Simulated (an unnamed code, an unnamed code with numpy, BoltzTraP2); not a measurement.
## Ba2TeSe (invented, CuAu-ordered zincblende type): |S| of electrons against n = N_ionised, fitted and tested on a withheld row

System: Ba2TeSe (invented, CuAu-ordered zincblende type), 1 Se, 1 Te and 2 Ba in the cell, space group P-4m2. Cell as run: a = 5.352, b = 5.352, c = 7.561 Å, angles 90.0, 90.0, 90.0°, 4 atoms. From the study “Ba2TeSe (invented, CuAu-ordered zincblende type): polar coupling, polarons and model mobilities”.

Method: DFT PBE, scalar-relativistic, plane waves, PAW (unnamed code). Settings shared by all rows: cutoff 420 eV. The relaxation-time mobilities include in-scattering, computed again from the inputs after a first pass without it. The continuum model cannot tell whether a carrier traps itself on a few atoms, as holes do in many halides and oxides. Two models stand side by side: the polaron model dresses the carrier and counts polar modes alone, while the relaxation-time model keeps the bare mass and adds acoustic and impurity scattering, so their mobilities need not agree. Hellwarth's formula also reads low where kT is well under the phonon energy, by about 3kT/2ħω. These are closed-form models on parabolic, isotropic bands, good for trends.

Parabolic valleys; elastic rates added, polar scattering with in-scattering (Rode's ladder).

The table, with one value held back:

```
n = N_ionised (cm⁻³)  |S| of electrons (μV/K)
            1.000e15                      978
            1.000e16                      781
            1.000e17                      588
            1.000e18                      400
            1.000e19                        ?
            1.000e20                       70
```

**Question.** What |S| of electrons should the row at n = N_ionised = 1.000e19 cm⁻³ hold? Fit a suitable law to the other rows.

**Law.** For a non-degenerate semiconductor the Seebeck coefficient moves by (k/e) ln 10 = 198 μV/K for each decade of carriers, a straight line in log10 n. Only rows with |S| over 200 μV/K (a picked bound, near the onset of degeneracy) and past any maximum of |S| are used. In symbols, S = c0 + c1 log10 n, with |S| of electrons in μV/K.

**Fit.** Least squares on 4 rows: the means are 16.5 for log10 n and 686.75 for the value; the sums about the means are Sxx = 5 and Sxy = -963.5. So c1 = Sxy/Sxx = -192.7 and c0 = 686.75 − c1 × 16.5 = 3866.3.

```
n = N_ionised (cm⁻³)  log10 n  computed    fit  computed − fit
            1.000e15       15       978  975.8             2.2
            1.000e16       16       781  783.1            -2.1
            1.000e17       17       588  590.4            -2.4
            1.000e18       18       400  397.7             2.3
```

The slope is -193 μV/K a decade, 97 % of the non-degenerate 198.

**Prediction.** At n = N_ionised = 1.000e19 cm⁻³, log10 n = 19, so the law predicts 205.0 μV/K. The computed value is 212 μV/K, 7.0 above the prediction (3.4 % of it). The row lies beyond the fitted rows, so this is an extrapolation. The miss is 3.1 times the rms residual of the fit, 2.3.

Measured cost of this study's runs, whether or not they are used above (Ba2TeSe, 4 atoms), all on 2 threads of Intel Xeon Platinum 8488C (Sapphire Rapids), shared host:

| program | run | level | k-mesh | cutoff | dense mesh | runs | wall time |
| --- | --- | --- | --- | --- | --- | --- | --- |
| unnamed code | SCF | PBE | 4×4×4 | 420 eV | – | 2 | 3.7 to 8.6 s each |
| unnamed code | cell relaxation | PBE | 4×4×4 | 420 eV | – | 1 | 23 s |
| unnamed code | cell relaxation | PBE | 6×6×4 | 420 eV | – | 2 | 15 to 40 s each |
| unnamed code | SCF | PBE | 6×6×4 | 420 eV | – | 1 | 16 s |
| unnamed code | SCF, dense-mesh levels and bands, from a saved state | PBE | 6×6×4 | 420 eV | 12×12×8 | 1 | 42 s |
| unnamed code | SCF and states at listed k-points, from a saved state | PBE | 6×6×4 | 420 eV | – | 1 | 59 s |
| BoltzTraP2 | BoltzTraP2 interpolation and integration | PBE | – | – | 12×12×8 | 1 | 5.4 s |
| unnamed code | relaxation of atoms and states at listed k-points | PBE | 4×4×4 | 420 eV | – | 6 | 16 to 22 s each |
| unnamed code | DFPT phonons | PBE | 6×6×4 | 420 eV | – | 1 | 4.2 min |
| unnamed code | SCF | PBE, spin-orbit | 6×6×4 | 420 eV | – | 1 | 65 s |
| unnamed code | SCF, dense-mesh levels and bands, from a saved state | PBE, spin-orbit | 6×6×4 | 420 eV | 10×10×8 | 1 | 4.2 min |
| unnamed code | SCF and states at listed k-points, from a saved state | PBE, spin-orbit | 6×6×4 | 420 eV | – | 1 | 5.5 min |
| BoltzTraP2 | BoltzTraP2 interpolation and integration | PBE, spin-orbit | – | – | 10×10×8 | 1 | 3.4 s |

[Launcher and loader lines and one remark on files are left out of these logs.]

[Logs are printed without paths, hosts, clocks, repeated set-up lines and the standing remarks that a program may print on its own settings, such as how far it seeks lower states.]

[Hosts, paths, dates, database ids (printed as entryN), source tags and the programs' standing remarks are cut or masked in the printed files.]
